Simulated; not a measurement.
```cif
data_mow2cs2cl2
_symmetry_space_group_name_H-M 'P 1'
_symmetry_Int_Tables_number 1
_cell_length_a 3.2343
_cell_length_b 3.2343
_cell_length_c 54.2307
_cell_angle_alpha 90.000
_cell_angle_beta 90.000
_cell_angle_gamma 120.000
_cell_volume 491.27
loop_
_atom_site_label
_atom_site_type_symbol
_atom_site_fract_x
_atom_site_fract_y
_atom_site_fract_z
_atom_site_occupancy
Cl1 Cl 0.33333 0.66667 0.38908 1
W2 W 0.66667 0.33333 0.42246 1
C3 C 0.00000 0.00000 0.43987 1
W4 W 0.33333 0.66667 0.45745 1
Cl5 Cl 0.66667 0.33333 0.49066 1
S6 S 0.66667 0.33333 0.55511 1
Mo7 Mo 0.33333 0.66667 0.58302 1
S8 S 0.66667 0.33333 0.61092 1
_calc_subject 'The stack of W2CCl2 MXene under 2H-MoS2, shifted by a third of the diagonal under a gate'
_calc_method 'plane-wave DFT, LDA, built-in PAW (and 1 further level or step)'
_calc_program 'unnamed code'
_calc_settings_of_one_run 'cutoff 420 eV, 54×54×1 k-mesh, Fermi-Dirac occupations, smearing width 0.02585 eV, 2 layers, gates one, above, added electrons 0, PAW set soft 2, distance from the layer to a gate 5 Å'
_calc_cost '11 runs, 36 min in all on 8 threads of Arm Neoverse V2, shared host (the runs of this entry)'
_calc_notes 'This run has no spin polarisation, although Mo can carry a moment. The program’s warnings: xc potential rough in thin density. The main runs have no spin polarisation; a magnetic state could lie lower and would change these results. Spin-orbit coupling is left out, which matters for the bands of elements this heavy. The MXene’s terminations sit over the metal atoms of its far layer; the site over carbon or nitrogen, which some compounds prefer, was not run.'
_calc_gap_with_uncharged_gates 'none'
_calc_gate_voltage_at_11x1e13_holes_per_cm2 '-9.22 V'
_calc_gate_voltage_at_6x1e13_electrons_per_cm2 '+4.47 V'
_calc_total_capacitance_near_9x1e13_holes_per_cm2 '2.13 µF/cm²'
```

[Logs are printed without paths, hosts, clocks, repeated set-up lines and the standing remarks that a program may print on its own settings, such as how far it seeks lower states.]

[Hosts, paths, dates, database ids (printed as entryN), source tags and the programs' standing remarks are cut or masked in the printed files.]

[Maps of the electrostatic potential energy from the program leave out the sawtooth potential of an applied field or a dipole correction, so their vacuum need not be flat; planar profiles and work functions include it.]
